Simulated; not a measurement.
**Ge2WN4 (MoSi2N4-type monolayer): the gap up the ladder of methods**

Aim: the gap of Ge2WN4 (MoSi2N4-type monolayer) at several levels of theory on one structure, with the time that each takes.

Calculated with an electronic-structure code; density functionals, hybrids and G0W0, plane waves, PAW.

### Step 1. The structure

The cell holds 7 atoms: 1 W, 4 N and 2 Ge. Its edges and angles: a = 3.023 Å, b = 3.023 Å, c = 38.000 Å, α = 90.0°, β = 90.0°, γ = 120.0°. Vacuum lies along c.

The structure was relaxed with PBE. The runs that relaxed it are not among those shown. Spin-orbit coupling is left out unless a step names it. The Coulomb interaction is cut off across the vacuum.

The logs state that the PAW files were generated under PBE.

### Step 2. PBE on the 9×9×1 mesh

Levels along a band path and on the mesh show where this functional puts the band edges.

This step: DFT, PBE, plane waves, PAW; PAW set soft_1.

Contents of input.yaml:

```yaml
crystal:
  lattice:
    - [3.0225679901, 0.0, 0.0]
    - [-1.511283995, 2.6176206641, 0.0]
    - [0.0, 0.0, 38.0]
  atoms:
    - { symbol: W, position: [0.0, 0.0, 0.5] }
    - { symbol: "N", position: [0.3333333333, 0.6666666667, 0.5320268673] }
    - { symbol: "N", position: [0.3333333333, 0.6666666667, 0.4679731327] }
    - { symbol: Ge, position: [0.3333333333, 0.6666666667, 0.5814330809] }
    - { symbol: Ge, position: [0.3333333333, 0.6666666667, 0.4185669191] }
    - { symbol: "N", position: [0.6666666667, 0.3333333333, 0.5976206751] }
    - { symbol: "N", position: [0.6666666667, 0.3333333333, 0.4023793249] }
  periodic: [true, true, false]
kpoints:
  mp_grid: { grid: [9, 9, 1] }
  band_path:
    path:
      - [0, 0, 0]
      - [0.5, 0, 0]
      - [0.3333333333333, 0.3333333333333, 0]
      - [0, 0, 0]
    npoints: 10
hamiltonian:
  xc: pbe
  pseudopotentials: { kind: paw, paw: { folder: soft_1 } }
scf:
  occupations: { method: fermi_dirac, width: 0.02 }
  n_extra_bands: 6
output:
  eigenvalues: true
  write_density: true
  write_potential: true
  elf: true
  volumetric_format: npy
```

Started as:

```bash
dft run input.yaml --threads 4 --pin off --max-ram 17510MiB --backend cpu --events-out ev --progress --plain --runs-dir out
```

Numbers of over 12 decimals in the logs are rounded to 6 here.

The program printed:

```text
scf.n_extra_bands = 6 over 31 filled bands (N_el = 62.0): the run solves 37 bands
Engine: dft, aarch64-unknown-linux-gnu
Pseudopotentials: kind: paw
Pseudopotential: W, paw, valence charge 14, recommended cutoff 420 eV (normal), soft_1/W.paw
Pseudopotential: N, paw, valence charge 5, recommended cutoff 420 eV (normal), soft_1/N.paw
Pseudopotential: Ge, paw, valence charge 14, recommended cutoff 420 eV (normal), soft_1/Ge.paw
Functional definition: PBE
  parameter kappa = 0.804
  parameter beta = 0.066725
  exchange = pbe_x(kappa = kappa, mu = beta*pi^2/3)
  correlation = pbe_c(beta = beta)
Crystal: 7 atoms, lattice volume = 300.654 Å³
Basis set: ecut = 420 eV, 5767 PW (Γ)
Bands: 37, of which v1, the nominal top of the filled ones, is band 31 counted from 1 (30 counted from 0)
Symmetry: 12 space group operations
Space group: P-6m2 (ITA 187), of the structure as read, at distance tolerance 6.7e-5 Å
k-points: 12 of 81 (time reversal used)
Non-local potential: W, projectors of the file, l = 0: 3, l = 1: 2, l = 2: 2, l = 3: 1
Non-local potential: N, projectors of the file, l = 0: 2, l = 1: 2, l = 2: 1
Non-local potential: Ge, projectors of the file, l = 0: 2, l = 1: 2, l = 2: 3, l = 3: 1
PAW form: soft (Blöchl's): semilocal exchange-correlation on the pseudo side does not see the compensation charge
PAW one-centre angular grid: W, 590 points (default); XC on 64 Gauss nodes
PAW one-centre angular grid: N, 110 points (default); XC on 64 Gauss nodes
PAW one-centre angular grid: Ge, 590 points (default); XC on 64 Gauss nodes
Initial density: superposition of atomic densities (neutral atoms: chi_scale 0, normalization atom)
Initial wavefunctions: pseudopotential atomic-orbital guess
Functional: x = pbe(κ = 0.804, μ = 0.219515), c = pbe(β = 0.066725)
SCF iter   1: F=—  HF=-20520.327316 eV  |F-HF|=—  |Δ(HF+E_count)|=         —  Δρ=8.75e-2  dr2=2.60e1  ethr=3.10e-3  ⟨swp⟩=13.2  Hψ=3034  notcnv=0
preconditioner: auto → Resta (q_TF=auto, 2.097 Å⁻¹)  ε∞=1.8  [insulator: Δε(μ)=1.401 eV  Ē_g=17.723 eV  σ=0.020 eV  W_gap=1.00  n_scr=24 (ndim 8)  ℏωp=15.7 eV  f_vac=0.715  D(μ)=0.00/eV (n_scr^D=0)  ε∞_Penn≈1.8  vacuum switching on, ρ_ref=2.3e-2 e/Å³]
SCF iter   2: F=—  HF=-20514.704256 eV  |F-HF|=—  |Δ(HF+E_count)|=    5.62e0  Δρ=4.56e-2  dr2=7.64e0  ethr=3.10e-3  ⟨swp⟩=5.2  Hψ=1547  notcnv=0  defer=20
SCF iter   3: F=—  HF=-20513.474380 eV  |F-HF|=—  |Δ(HF+E_count)|=    1.23e0  Δρ=1.64e-2  dr2=8.83e-1  ethr=3.10e-3  ⟨swp⟩=4.8  Hψ=1087  notcnv=0  defer=14
SCF iter   4: F=—  HF=-20513.379512 eV  |F-HF|=—  |Δ(HF+E_count)|=   9.49e-2  Δρ=8.69e-3  dr2=1.22e-1  ethr=1.42e-3  ⟨swp⟩=4.1  Hψ=861  notcnv=0  defer=16
SCF iter   5: F=—  HF=-20513.392289 eV  |F-HF|=—  |Δ(HF+E_count)|=   1.28e-2  Δρ=3.82e-3  dr2=5.53e-2  ethr=1.97e-4  ⟨swp⟩=4.8  Hψ=1064  notcnv=0  defer=16
SCF iter   6: F=—  HF=-20513.382960 eV  |F-HF|=—  |Δ(HF+E_count)|=   9.33e-3  Δρ=6.79e-4  dr2=1.98e-3  ethr=8.93e-5  ⟨swp⟩=3.8  Hψ=857  notcnv=0  defer=16
SCF iter   7: F=—  HF=-20513.382995 eV  |F-HF|=—  |Δ(HF+E_count)|=   3.50e-5  Δρ=2.86e-4  dr2=1.93e-4  ethr=3.20e-6  ⟨swp⟩=3.6  Hψ=1131  notcnv=0  defer=16
SCF iter   8: F=—  HF=-20513.383049 eV  |F-HF|=—  |Δ(HF+E_count)|=   5.39e-5  Δρ=8.65e-5  dr2=2.12e-5  ethr=3.12e-7  ⟨swp⟩=3.6  Hψ=1060  notcnv=0  defer=16
SCF iter   9: F=—  HF=-20513.383196 eV  |F-HF|=—  |Δ(HF+E_count)|=   1.47e-4  Δρ=2.38e-5  dr2=1.43e-6  ethr=3.43e-8  ⟨swp⟩=3.2  Hψ=972  notcnv=0  defer=16
SCF iter  10: F=-20513.383197 eV  HF=-20513.383197 eV  |F-HF|=7.00e-8  |Δ(HF+E_count)|=   5.61e-7  Δρ=6.44e-6  dr2=5.74e-8  ethr=1.61e-10  ⟨swp⟩=16.4  Hψ=2851  notcnv=0
SCF 1 converged in 10 iterations: F = -20513.383197 eV  dr2 = 5.74e-8
[...]
NSCF: frozen V_eff on 31 k-points
WARN: The output density's exchange-correlation potential varies sharply where the density is thin. Do not read a vacuum level from v_tot or v_xc, or from such a field of the output density. On a cell that repeats whose density bears no net charge and no dipole along the vacuum's axis use v_es (v_loc + v_h of the components); under efield.dipole_correction with no amplitude use v_es + v_field, which holds any externa [...]
SCF converged after 10 iterations
Free energy (F): -20513.383197 eV
Harris-Foulkes:  -20513.383197 eV  (|F-HF|=7.00e-8)
Internal energy: -20513.383197 eV  (E = F + TS)
E sigma→0 (E₀):  -20513.383197 eV
Fermi energy:    -4.688146 eV
--- Per-component energies (eV) ---
  E_band       = -1481.922808
  E_kinetic    = 1119.064710
  E_local      = -289221.544165  (includes V_loc(G=0)·N_el)
  E_nonlocal   = 560.778888
  E_hartree    = 143781.590464
  E_xc         = -645.754562
  E_vxc        = -659.508696  (∫ρ·V_xc dr)
  E_paw        = -13126.964909  (= ΣΔE_a)
  E_vpaw       = -843.898549  (= ΣTr[D̂ρ^β])
  E_aug_tail   = 0.003567  (compensation charges beyond the density's cutoff)
  E_ewald      = 137019.442809
  E_smearing   = -0.000000  (= −TS)
  E_closure    = -0.000000  (closes the sum)
  Σ components = -20513.383197   (vs F -20513.383197, Δ=0.00e0)
--- Band table (eV; the first three rows and the last of 12) ---
  k-point 0: bands = [... 27 lower, -8.1559, -8.1559, -7.4632, -5.3545, -3.5086, -3.4714, -2.3756, -2.3756, ... 2 higher]
  k-point 1: bands = [... 27 lower, -8.4631, -8.3535, -7.3248, -5.3694, -3.5035, -3.0414, -2.4052, -2.0417, ... 2 higher]
  k-point 2: bands = [... 27 lower, -8.8237, -8.7904, -7.4805, -6.1324, -3.0821, -2.5689, -2.4359, -1.5864, ... 2 higher]
  k-point 11: bands = [... 27 lower, -8.5317, -8.0670, -7.9045, -5.8864, -4.0349, -1.7353, -0.8860, -0.3013, ... 2 higher]
```

It took 12 s on 4 threads of Arm Neoverse V1, shared host; peak memory 0.69 GiB; 46 s of CPU time.

Reading the cycles: dr2 is the Hartree energy of the density residual (eV), the measure of convergence; HF is the Harris–Foulkes estimate of the energy, which meets the free energy F at convergence.

This step gave:

```
filled bands                    : 31
gap                             : 1.261 eV
valence top at                  : k = (0.033, 0.033, 0.000)
conduction bottom at            : K
least direct gap                : 1.764 eV
cell height                     : 38 Å
thickness between outer atoms   : 7.419 Å
ionisation potential (top face) : 5.296 eV
electron affinity (top face)    : 4.035 eV
```

Over mesh and path the gap is 1.261 eV, from k = (0.033, 0.033, 0.000) to k = (0.333, 0.333, 0.000). The least direct gap found is 1.764 eV, at k = (0.033, 0.033, 0.000). On the 9×9×1 mesh alone the same run gives 1.320 eV, so that mesh misses an edge of PBE: 1.320 − 1.261 = +0.059 eV. The program's warnings for this run: xc potential rough in thin density.

### Step 3. PBE+SOC on the 9×9×1 mesh

This run has two-component orbitals with spin-orbit coupling.

This step: DFT, PBE with spin-orbit coupling, plane waves, PAW; PAW set soft_1.

Changes to input.yaml since step 2:

```diff
@@ -25,11 +25,10 @@
   xc: pbe
-  pseudopotentials: { kind: paw, paw: { folder: soft_1 } }
+  pseudopotentials: { kind: paw_fr, paw: { folder: soft_1 } }
 scf:
   occupations: { method: fermi_dirac, width: 0.02 }
-  n_extra_bands: 6
+  n_extra_bands: 12
+magnetization:
+  noncollinear: true
+  spin_orbit: true
 output:
   eigenvalues: true
-  write_density: true
-  write_potential: true
-  elf: true
-  volumetric_format: npy
```

The program printed:

```text
[...]
non-collinear run that drives no moment, with spin-orbit: no starting moment large enough to seed its density (crystal.atoms[].spin), no starting occupations that ask for one, no magnetisation constraint and no magnetic field, so the semilocal B_xc is pinned to zero
Crystal: 7 atoms, lattice volume = 300.654 Å³
Basis set: ecut = 420 eV, 5767 PW (Γ)
Bands: 74, of which v1, the nominal top of the filled ones, is band 62 counted from 1 (61 counted from 0)
Symmetry: 12 space group operations + 12 with time reversal
[...]
k-points: 12 of 81 (time reversal used)
Projection manifold: j_resolved (fully-relativistic pseudo-atomic orbitals)
[...]
site 2: m = (+0.0000, +0.0000, +0.0000) μB, |m| = 0.0000 μB  (R = 0.77 Å)
  site 3: m = (+0.0000, +0.0000, +0.0000) μB, |m| = 0.0000 μB  (R = 0.76 Å)
  site 4: m = (+0.0000, +0.0000, +0.0000) μB, |m| = 0.0000 μB  (R = 0.76 Å)
  site 5: m = (+0.0000, +0.0000, +0.0000) μB, |m| = 0.0000 μB  (R = 0.76 Å)
  site 6: m = (+0.0000, +0.0000, +0.0000) μB, |m| = 0.0000 μB  (R = 0.76 Å)
Free energy (F): -20538.190091 eV
[...]
Internal energy: -20538.190091 eV  (E = F + TS)
E sigma→0 (E₀):  -20538.190091 eV
Fermi energy:    -4.694159 eV
[...]
--- Band table (eV; the first three rows and the last of 12) ---
  k-point 0: bands = [... 58 lower, -7.4650, -7.4650, -5.3554, -5.3554, -3.5097, -3.5097, -3.4883, -3.4883, ... 8 higher]
  k-point 1: bands = [... 58 lower, -7.3274, -7.3274, -5.3702, -5.3702, -3.5140, -3.5140, -3.0437, -3.0437, ... 8 higher]
  k-point 2: bands = [... 58 lower, -7.4818, -7.4818, -6.1245, -6.1245, -3.1297, -3.1297, -2.5670, -2.5670, ... 8 higher]
  k-point 11: bands = [... 58 lower, -7.9115, -7.8773, -6.1006, -5.6548, -4.0527, -4.0362, -1.9690, -1.5203, ... 8 higher]
[key lines of the parts left out:]
SCF converged after 10 iterations
Magnetization: |M| = 0.0000 μB,  M = (+0.0000, +0.0000, +0.0000) μB
```

The job ended after 86 s (4 threads; peak memory 2.1 GiB; 5.6 min of CPU time).

Numbers from this step:

| Quantity | Value |
| --- | --- |
| filled bands | 62 |
| gap | 1.245 eV |
| valence top at | k = (0.033, 0.033, 0.000) |
| conduction bottom at | K |
| least direct gap | 1.602 eV |
| cell height | 38 Å |
| thickness between outer atoms | 7.419 Å |
| ionisation potential (top face) | 5.297 eV |
| electron affinity (top face) | 4.053 eV |

Over mesh and path the gap is 1.245 eV, from k = (0.033, 0.033, 0.000) to k = (0.333, 0.333, 0.000). The least direct gap found is 1.602 eV, at k = (0.333, 0.333, 0.000). On the 9×9×1 mesh alone the same run gives 1.303 eV, so that mesh misses an edge of PBE+SOC: 1.303 − 1.245 = +0.058 eV. PBE+SOC against PBE: 1.245 − 1.261 = −0.016 eV, with the same mesh, set of files (read in its fully relativistic form for the spin-orbit run) and cutoff, and both edges at the same k points.

### Step 4. HSE06 on the 6×6×1 mesh

HSE06 mixes in a quarter of exact exchange at short range.

This step: DFT, HSE06, plane waves, PAW; PAW set soft_1.

Changes to input.yaml since step 3:

```diff
@@ -15,20 +15,22 @@
 kpoints:
-  mp_grid: { grid: [9, 9, 1] }
+  mp_grid: { grid: [6, 6, 1] }
   band_path:
     path:
-      - [0, 0, 0]
-      - [0.5, 0, 0]
-      - [0.3333333333333, 0.3333333333333, 0]
-      - [0, 0, 0]
-    npoints: 10
+      - [0.0, 0.0, 0.0]
+      - [0.5, 0.0, 0.0]
+      - [0.3333333333, 0.3333333333, 0.0]
+      - [0.0333333333, 0.0333333333, 0.0]
+    npoints: 1
 hamiltonian:
-  xc: pbe
-  pseudopotentials: { kind: paw_fr, paw: { folder: soft_1 } }
+  xc: hse06
+  pseudopotentials: { kind: paw, paw: { folder: soft_1 } }
 scf:
-  occupations: { method: fermi_dirac, width: 0.02 }
-  n_extra_bands: 12
-magnetization:
-  noncollinear: true
-  spin_orbit: true
+  occupations: { method: fixed }
+  n_extra_bands: 6
+  convergence: { dr2_threshold: 1.0e-10 }
 output:
   eigenvalues: true
+  write_density: true
+  write_potential: true
+  elf: true
+  volumetric_format: npy
```

The program printed:

```text
[...]
davidson cushion auto → on  (no smearing: the cushion is to keep the highest requested band from converging to the state above it; pin scf.eigensolver.cushion to override)
Crystal: 7 atoms, lattice volume = 300.654 Å³
Basis set: ecut = 420 eV, 5767 PW (Γ)
Bands: 37, of which v1, the nominal top of the filled ones, is band 31 counted from 1 (30 counted from 0)
Symmetry: 12 space group operations
[...]
k-points: 7 of 36 (time reversal used)
[...]
k-point 0: bands = [... 27 lower, -9.0116, -9.0116, -8.3331, -5.6785, -3.0714, -2.9729, -2.0388, -2.0388, ... 2 higher]
  k-point 1: bands = [... 27 lower, -9.6006, -9.4669, -8.2753, -6.2448, -2.9034, -2.2824, -2.1053, -1.2065, ... 2 higher]
  k-point 2: bands = [... 27 lower, -9.6452, -9.3091, -8.5317, -7.2347, -2.4017, -2.1814, -1.9916, -1.3780, ... 2 higher]
  k-point 6: bands = [... 27 lower, -9.5303, -9.1539, -8.9525, -6.3404, -4.0403, -1.2075, -0.2017, 0.2079, ... 2 higher]
  the weakly bound empty levels are not read free of the cell's end (exact_exchange)
[key lines of the parts left out:]
Free energy (F): -20515.649636 eV
Fermi energy:    -5.678467 eV
```

It took 1.7 min on 4 threads; peak memory 4.2 GiB; 6.3 min of CPU time.

This step gave:

```yaml
gap: 1.638 eV
valence_top_at: Γ
conduction_bottom_at: K
least_direct_gap: 2.300 eV
ionisation_potential_top_face: 5.678 eV
electron_affinity_top_face: 4.040 eV
exact_exchange_fraction: 0.25
```

Over mesh and listed points the gap is 1.638 eV, from k = Γ to k = (0.333, 0.333, 0.000). The least direct gap found is 2.300 eV, at k = (0.333, 0.333, 0.000). HSE06 against PBE: 1.638 − 1.261 = +0.377 eV. The runs also differ in mesh (9×9×1 and 6×6×1), and the valence top lies at another k point, so how much of this comes from the functional alone is not known. The program's warnings for this run: metallic iterate; xc potential rough in thin density.

### Step 5. PBE0 on the 6×6×1 mesh

PBE0 mixes in a quarter of exact exchange at all distances.

This step: DFT, PBE0, plane waves, PAW; PAW set soft_1.

Changes to input.yaml since step 4:

```diff
@@ -24,3 +24,3 @@
 hamiltonian:
-  xc: hse06
+  xc: pbe0
   pseudopotentials: { kind: paw, paw: { folder: soft_1 } }
@@ -29,3 +29,2 @@
   n_extra_bands: 6
-  convergence: { dr2_threshold: 1.0e-10 }
 output:
```

The program printed:

```text
[...]
Crystal: 7 atoms, lattice volume = 300.654 Å³
Basis set: ecut = 420 eV, 5767 PW (Γ)
Bands: 37, of which v1, the nominal top of the filled ones, is band 31 counted from 1 (30 counted from 0)
Symmetry: 12 space group operations
[...]
k-points: 7 of 36 (time reversal used)
[...]
k-point 0: bands = [... 27 lower, -9.3926, -9.3926, -8.7233, -6.0108, -2.7334, -2.6244, -1.6783, -1.6783, ... 2 higher]
  k-point 1: bands = [... 27 lower, -9.9945, -9.8546, -8.6624, -6.6095, -2.5555, -1.9188, -1.7421, -0.8343, ... 2 higher]
  k-point 2: bands = [... 27 lower, -10.0540, -9.7050, -8.9248, -7.6220, -2.0357, -1.8165, -1.6249, -1.0081, ... 2 higher]
  k-point 6: bands = [... 27 lower, -9.9308, -9.5581, -9.3521, -6.6810, -3.7267, -0.8345, 0.1843, 0.5879, ... 2 higher]
  the weakly bound empty levels are not read free of the cell's end (exact_exchange)
[key lines of the parts left out:]
Free energy (F): -20513.430978 eV
Fermi energy:    -6.010754 eV
```

Wall time 1.8 min (4 threads); peak memory 4.2 GiB.

This step gave:

| Quantity | Value |
| --- | --- |
| gap | 2.284 eV |
| valence top at | Γ |
| conduction bottom at | K |
| least direct gap | 2.954 eV |
| ionisation potential (top face) | 6.011 eV |
| electron affinity (top face) | 3.727 eV |
| exact-exchange fraction | 0.25 |

Over mesh and listed points the gap is 2.284 eV, from k = Γ to k = (0.333, 0.333, 0.000). The least direct gap found is 2.954 eV, at k = (0.333, 0.333, 0.000). PBE0 against HSE06: 2.284 − 1.638 = +0.646 eV, with the same mesh, files and cutoff, and both edges at the same k points. The program's warnings for this run: metallic iterate; xc potential rough in thin density.

### Step 6. G0W0@PBE, 6×6×1 mesh, 357 empty bands, screening to 65 eV, PAW set soft_1 files

G0W0 replaces the xc potential by a self-energy built once from the orbitals of the start. Levels are corrected in the window of bands that the input names, at points of the mesh.

This step: G0W0 on PBE, plane waves, PAW; PAW set soft_1.

Changes to input.yaml since step 5:

```diff
@@ -16,11 +16,4 @@
   mp_grid: { grid: [6, 6, 1] }
-  band_path:
-    path:
-      - [0.0, 0.0, 0.0]
-      - [0.5, 0.0, 0.0]
-      - [0.3333333333, 0.3333333333, 0.0]
-      - [0.0333333333, 0.0333333333, 0.0]
-    npoints: 1
 hamiltonian:
-  xc: pbe0
+  xc: pbe
   pseudopotentials: { kind: paw, paw: { folder: soft_1 } }
@@ -28,8 +21,8 @@
   occupations: { method: fixed }
-  n_extra_bands: 6
-output:
-  eigenvalues: true
-  write_density: true
-  write_potential: true
-  elf: true
-  volumetric_format: npy
+  convergence: { dr2_threshold: 1.0e-10 }
+gw:
+  n_empty_bands: 357
+  ecut_chi: 65.0
+  qp_bands: [v2, c2]
+  qp_kpoints: band_edges
+  screening: { model: contour_deformation }
```

The program printed:

```text
[...]
Crystal: 7 atoms, lattice volume = 300.654 Å³
Basis set: ecut = 420 eV, 5767 PW (Γ)
Bands: 38, of which v1, the nominal top of the filled ones, is band 31 counted from 1 (30 counted from 0)
Symmetry: 12 space group operations
[...]
k-points: 7 of 36 (time reversal used)
[...]
1    33     -2.7779   -12.6282    -4.2468   -17.8545  0.7656    -1.7651    -1.7984  root
[...]
6    30     -7.9055   -21.3675     3.8005   -17.0943  0.7323    -8.3840    -8.3781  root
     6    31     -5.8928   -20.3680     0.9936   -19.4145  0.7557    -5.8528    -5.8527  root
     6    32     -4.0456   -16.4833    -3.1064   -20.3211  0.7543    -3.3008    -3.3142  root
     6    33     -1.7398   -14.7228    -4.6428   -20.3509  0.7462    -0.7190    -0.7545  root
[key lines of the parts left out:]
SCF converged after 13 iterations
Free energy (F): -20513.381529 eV
Fermi energy:    -5.360528 eV
```

Wall time 4.2 min (4 threads); peak memory 3.4 GiB; 16 min of CPU time.

This step gave:

* bands summed: 388
* plane waves in the screening matrix: 295
* G0W0 gap over the corrected points: 1.882 eV
* k of the valence top: 0, 0, 0
* k of the conduction bottom: 0.3333, 0.3333, 0
* starting gap on the mesh: 1.315 eV
* Z at the valence top: 0.7622
* Z at the conduction bottom: 0.7543
* least direct G0W0 gap over the corrected points: 2.538 eV

Over 6 of 7 irreducible mesh points the G0W0 gap is 1.882 eV, from k = Γ to k = (0.333, 0.333, 0.000). The PBE gap of this run on the mesh is 1.315 eV. The two states that bound the G0W0 gap lie that far apart at the start, so the correction of the gap is 1.882 − 1.315 = +0.567 eV.

[end of part 1 of 2]

[Paths, hosts, dates, memory and timing lines, banners, echoed tables and standing remarks are left out of the program output.]

[Logs are printed without paths, hosts, clocks, repeated set-up lines and the standing remarks that a program may print on its own settings, such as how far it seeks lower states.]

[Runs of the session that timed out or met a known fault of the program may be left out.]

[Cells called generated may have been cut or substituted from an entry of the Crystallography Open Database or the Materials Project.]

[Hosts, paths, dates, database ids (printed as entryN), source tags and the programs' standing remarks are cut or masked in the printed files.]
